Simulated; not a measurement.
# W2NS2 MXene monolayer: dipole of the cell against applied field, fitted and tested on a withheld row

System: W2NS2 MXene monolayer, 2 S, 2 W and 1 N in the cell. Cell as run: a = 2.951, b = 2.951, c = 24.141 Å, angles 90.0, 90.0, 120.0°, 5 atoms. From the study “W2NS2 MXene monolayer in a perpendicular field”.

Method: plane-wave DFT, PBEsol-D3(BJ), built-in PAW; response to a field along the normal, atoms held. The program's warnings: xc potential rough in thin density. There is no gap over 0.03 eV, with or without the field. The first relaxation ran with spin and lost its moment, and the later runs have none; other magnetic states were not tried. Spin-orbit coupling is left out, which matters for the bands of elements this heavy.

Results; the value marked ? is withheld:

```csv
applied field (V/Å),dipole of the cell (e·Å)
-0.25,-0.0862
-0.03,-0.0103
0,0.0000
0.03,0.0103
0.15,?
0.25,0.0862
```

**Question.** Fit the rows given and predict the dipole of the cell at applied field = 0.15 V/Å.

**Law.** In a weak field the induced dipole is proportional to the field, so the points should lie on a straight line whose intercept is the permanent dipole. In symbols, p = c0 + c1 F, with dipole of the cell in e·Å.

**Fit.** Least squares on 5 rows: the means are 0 for F and 0 for the value; the sums about the means are Sxx = 0.1268 and Sxy = 0.043718. So c1 = Sxy/Sxx = 0.344779 and c0 = 0 − c1 × 0 = 0.

```csv
applied field (V/Å),computed,fit,computed − fit
-0.25,-0.0862,-0.08619,-0.00001
-0.03,-0.0103,-0.01034,0.00004
0,0.0000,0.00000,0.00000
0.03,0.0103,0.01034,-0.00004
0.25,0.0862,0.08619,0.00001
```

The slope, 0.345 e Å²/V, is the response of the cell; times 14.40 eV Å it is a polarisability volume α of 4.96 Å³. Over the cell's area of 7.541 Å², 4πα/A = 8.27 Å, which in a slab model is d (1 − 1/ε).

**Prediction.** At applied field = 0.15 V/Å the law predicts 0.05172 e·Å. The computed value is 0.0517 e·Å, within one unit of its last digit of the prediction. The row lies between fitted rows, so this is an interpolation. The miss is of the size of the rounding of the printed values.

Wall times in the study that this comes from, which may hold more runs than are used here (PBEsol-D3(BJ), W2S2N, 5 atoms, k-mesh 18×18×1, cutoff 420 eV), all on 4 threads of Intel Xeon Platinum 8488C (Sapphire Rapids), shared host:

| run | runs | wall time |
| --- | --- | --- |
| SCF, bands and DOS | 2 | 14 s each |
| SCF and bands | 4 | 6.6 to 6.9 s each |

[Logs are printed without paths, hosts, clocks, repeated set-up lines and the standing remarks that a program may print on its own settings, such as how far it seeks lower states.]

[Hosts, paths, dates, database ids (printed as entryN), source tags and the programs' standing remarks are cut or masked in the printed files.]

[Maps of the electrostatic potential energy from the program leave out the sawtooth potential of an applied field or a dipole correction, so their vacuum need not be flat; planar profiles and work functions include it.]
